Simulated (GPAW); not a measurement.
# The basis that the transmission of a Au chain with a Cr atom bridging one bond needs, part 2 of 2

How well does a Au chain with a Cr atom bridging one bond conduct at low bias, and how far do basis and functional move the answer?

GPAW 26.7.0; GPAW LCAO, PAW setups; Landauer transmission from Green's functions with principal layers (ASE), zero bias.

So far, conductance (G₀): step 2 (GPAW, dzp, PBE, GPAW) 0.662; step 3 (basis szp(dzp), PBE, GPAW) 0.714; step 4 (basis sz(dzp), PBE, GPAW) 0.704; step 5 (RPBE) 0.655.

### Step 9. Another change of settings

A last run, with other settings again.

run.py

```python
import json
import numpy as np
from ase import Atoms
from ase.transport.calculators import TransportCalculator
from gpaw import GPAW, FermiDirac
from gpaw.lcao.tools import get_lcao_hamiltonian
from scipy.linalg import eigh

# The junction with lead layers at both ends, along the third cell vector
device = Atoms(
    ['Au', 'Au', 'Au', 'Au', 'Au', 'Cr', 'Au', 'Au', 'Au', 'Au', 'Au'],
    positions=[
        [4.50000, 4.50000, 1.30000],
        [4.50000, 4.50000, 3.90000],
        [4.50000, 4.50000, 6.50000],
        [4.50000, 4.50000, 9.10000],
        [4.50000, 4.50000, 11.70000],
        [6.47491, 4.50000, 13.10000],
        [4.50000, 4.50000, 14.50000],
        [4.50000, 4.50000, 17.10000],
        [4.50000, 4.50000, 19.70000],
        [4.50000, 4.50000, 22.30000],
        [4.50000, 4.50000, 24.90000]],
    cell=[[9.0, 0.0, 0.0], [0.0, 9.0, 0.0], [0.0, 0.0, 26.2]],
    pbc=True,
    magmoms=[0.0, 0.0, 0.0, 0.0, 0.0, 4.0, 0.0, 0.0, 0.0, 0.0, 0.0])

# One principal layer of the lead: the first 3 atoms of the device
lead = Atoms(
    ['Au', 'Au', 'Au'],
    positions=[
        [4.50000, 4.50000, 1.30000],
        [4.50000, 4.50000, 3.90000],
        [4.50000, 4.50000, 6.50000]],
    cell=[[9.0, 0.0, 0.0], [0.0, 9.0, 0.0], [0.0, 0.0, 7.8]],
    pbc=True,
    magmoms=[0.0, 0.0, 0.0])

settings = dict(mode='lcao', basis='dzp', xc='pbe96', h=0.18,
                occupations=FermiDirac(0.1), maxiter=100,
                mixer=dict(beta=0.05, nmaxold=8, weight=100.0),
                convergence=dict(density=0.0001))
energies = np.arange(-2, 2 + 1e-9, 0.05)
eta = 0.0001
n1, n2 = 1, 1
# k and -k transmit alike, so half of the mesh across the current serves
mesh = [(i, j) for i in range(n1) for j in range(n2) if (i, j) <= (-i % n1, -j % n2)]
weights = np.array([1 if (i, j) == (-i % n1, -j % n2) else 2 for i, j in mesh]) / (n1 * n2)


def ground_state(atoms, size, txt):
    atoms.calc = GPAW(kpts={'size': size, 'gamma': True}, symmetry={'tolerance': 1e-3}, txt=txt, **settings)
    atoms.get_potential_energy()
    return atoms.calc.get_fermi_level()


def blocks(atoms, fermi, points, nz, cells):
    """H - E_F S and S between cell 0 and the cells above it, at each point across the current."""
    kz = np.arange(nz) / nz
    calc = atoms.calc.fixed_density(kpts=[(*k, z) for k in points for z in kz], symmetry='off', txt=None)
    H, S = get_lcao_hamiltonian(calc)
    H = (H - fermi * S).reshape(len(H), len(points), nz, *S.shape[1:])
    S = S.reshape(H.shape[1:])
    phases = [np.exp(-2j * np.pi * kz * R) / nz for R in cells]
    return [(np.einsum('skzij,z->ksij', H, p), np.einsum('kzij,z->kij', S, p)) for p in phases]


def pair(a, b):
    return np.block([[a, b], [b.T.conj(), a]])


def count_channels(h, s, cells, nk=240):
    """Half the number of times that the lead's bands cross each energy, unfolded to its shortest repeat."""
    b = len(h) // cells
    bands = []
    for k in (np.arange(nk + 1) + 0.5) / nk:
        hk, sk = h[:b, :b].copy(), s[:b, :b].copy()
        for R in range(1, cells):
            phase, block = np.exp(2j * np.pi * k * R), slice(R * b, (R + 1) * b)
            hk += h[:b, block] * phase + (h[:b, block] * phase).T.conj()
            sk += s[:b, block] * phase + (s[:b, block] * phase).T.conj()
        w, u = eigh(sk)
        x = u[:, w > 1e-5] / w[w > 1e-5]**0.5  # drop near-dependent combinations
        bands.append(np.r_[eigh(x.T.conj() @ hk @ x, eigvals_only=True), [1e9] * (w <= 1e-5).sum()])
    below = np.array(bands)[:, :, None] < energies
    return (below[1:] != below[:-1]).sum((0, 1)) / 2


fermi_lead = ground_state(lead, (1, 1, 15), 'lead.txt')
fermi_device = ground_state(device, (1, 1, 3), 'device.txt')
T, channels, eigen, tail, misfit, shifts = [], [], [], 0.0, 0.0, []
for first in range(0, len(mesh), 459):
    points = [(i / n1, j / n2) for i, j in mesh[first:first + 459]]
    (H0k, S0k), (H1k, S1k), (H2k, _) = blocks(lead, fermi_lead, points, 5, range(3))
    [(Hk, Sk)] = blocks(device, fermi_device, points, 2, [0])
    tail = max(tail, abs(H2k).max())
    for H0, S0, H1, S1, H, S in zip(H0k, S0k, H1k, S1k, Hk, Sk):
        n = len(S0)
        # Shift the lead onto the potential of the device's first layer
        shift = ((H[:, 0, 0] - H0[:, 0, 0]) / S0[0, 0]).real.mean()
        shifts.append(shift)
        misfit = max(misfit, abs(H[:, :n, :n] - H0 - shift * S0).max())
        Tk, Ck, Ek = [], [], []
        for s in range(len(H)):
            t = s % len(H0)  # a lead without moments serves both spins
            h1, s1 = pair(H0[t] + shift * S0, H1[t] + shift * S1), pair(S0, S1)
            leads = dict(h1=h1, s1=s1, energies=energies, eta=eta, eta1=eta, eta2=eta)
            calc = TransportCalculator(h=H[s], s=S, eigenchannels=3, **leads)
            Tk.append(calc.get_transmission())
            Ek.append(np.sort(calc.eigenchannels_ne, axis=0)[::-1])
            Ck.append(count_channels(h1, s1, 6))
        T.append(Tk)
        channels.append(Ck)
        eigen.append(Ek)
T, channels = np.array(T), np.array(channels)
mean, open_channels = np.einsum('kse,k->se', T, weights), np.einsum('kse,k->se', channels, weights)

print(f'basis functions: device {len(S)}, principal layer {n}')
print(f'Fermi level: lead {fermi_lead:.4f} eV, device {fermi_device:.4f} eV; lead shifted by {np.mean(shifts):.4f} eV')
print(f'largest coupling past the next layer {tail:.2e} eV, largest misfit of the first layer {misfit:.3f} eV')
print('  E-E_F (eV)   ' + 'T up        T down      channels up  channels down')
for e, t, c in zip(energies, mean.T, open_channels.T):
    print(f'{e:10.3f}  ', *[f'{x:11.4e}' for x in t], *[f'{x:9.4f}' for x in c])

kT = 8.617333e-5 * 500
fine = np.linspace(energies[0], energies[-1], 4001)
both = np.exp(np.interp(fine, energies, np.log(np.maximum(mean.sum(0) * 2 / len(mean), 1e-30))))
fermi = lambda mu: 1 / (1 + np.exp(np.clip((fine - mu) / kT, -200, 200)))
slope = fermi(0) * (1 - fermi(0)) / kT
G = np.trapezoid(both * slope, fine) / 2
seebeck = -np.trapezoid(both * slope * fine, fine) / (2 * G * 500) * 1e6
print(f'conductance at 500 K: {G:.5g} G0 a cell; thermopower {seebeck:.4g} uV/K')
bias = [0.1, 0.2, 0.5, 1.0, 1.5, 2.0]
current = [38.74 * np.trapezoid(both * (fermi(V / 2) - fermi(-V / 2)), fine) for V in bias]
for V, I in zip(bias, current):
    print(f'current from the zero-bias T(E) at {V} V: {I:.5g} uA')
zero = abs(energies).argmin()
json.dump(dict(energies=energies.tolist(), T=mean.tolist(), channels=open_channels.tolist(), G=G, seebeck=seebeck,
               bias=bias, current=current, tail=tail, misfit=misfit, shift=np.mean(shifts), n_device=len(S), n_lead=n,
               fermi=[fermi_lead, fermi_device], energy=device.get_potential_energy(),
               moments=device.get_magnetic_moments().tolist(), mesh=mesh, weights=weights.tolist(),
               T_k=T[:, :, zero].tolist(), eigen=np.array(eigen[0]).tolist()), open('result.json', 'w'))
```

Run with:

```sh
> OMP_NUM_THREADS=1 OPENBLAS_NUM_THREADS=1 python run.py
```

It took 0.58 s on 1 thread of Intel Xeon 6975P-C (Granite Rapids), shared host; peak memory 0.1 GiB.

The program refused the input before any cycle.

The program's message: “NameError: Unknown functional: pbe96.”

The change that led to it: xc = "pbe96".

### Step 10. Outcome

| Property | Result |
| --- | --- |
| conductance | 0.662 G₀ |
| transmission at the Fermi level, mean of the spins | 0.501 |

What this shows: In the dzp basis the junction conducts 0.662 G₀ at 500 K, with T = 0.501 as the mean of the two spins at the Fermi level; the sz basis reaches that conductance within 10 %. The conductance differs from T at the Fermi level because it averages T(E) over the thermal window, about 0.15 eV wide, in which T changes. The current is spin polarised: -98 % at the Fermi level, counted as (up - down)/(up + down). Measured against the first run (dzp), the nearest curve is that of dzp-RPBE (r.m.s. 0.17) and the farthest that of sz (0.30). Over the compared runs wall time goes from 54 s (sz) to 73 s (dzp), on a shared host. The geometry was built from estimated bond lengths and not relaxed, so the numbers describe this model structure. Spin-orbit coupling is left out, which matters for the heavy atoms here. An evenly spaced straight chain is an idealisation: free chains tend to dimerise, zigzag or, where a band edge lies near the Fermi level, turn magnetic. The currents use the zero-bias T(E) throughout, which holds only while the bias is small against the distance to the nearest feature. One magnetic start was tried; another order may lie lower. Within about eight thermal energies of the Fermi level ln T(E) bends sharply from one computed energy to the next, or the lead's channel count changes, so the thermal averages, above all the thermopower, rest on an interpolation that may be rough.

[Logs are printed without paths, hosts, clocks, repeated set-up lines and the standing remarks that a program may print on its own settings, such as how far it seeks lower states.]

[Hosts, paths, dates, database ids (printed as entryN), source tags and the programs' standing remarks are cut or masked in the printed files.]
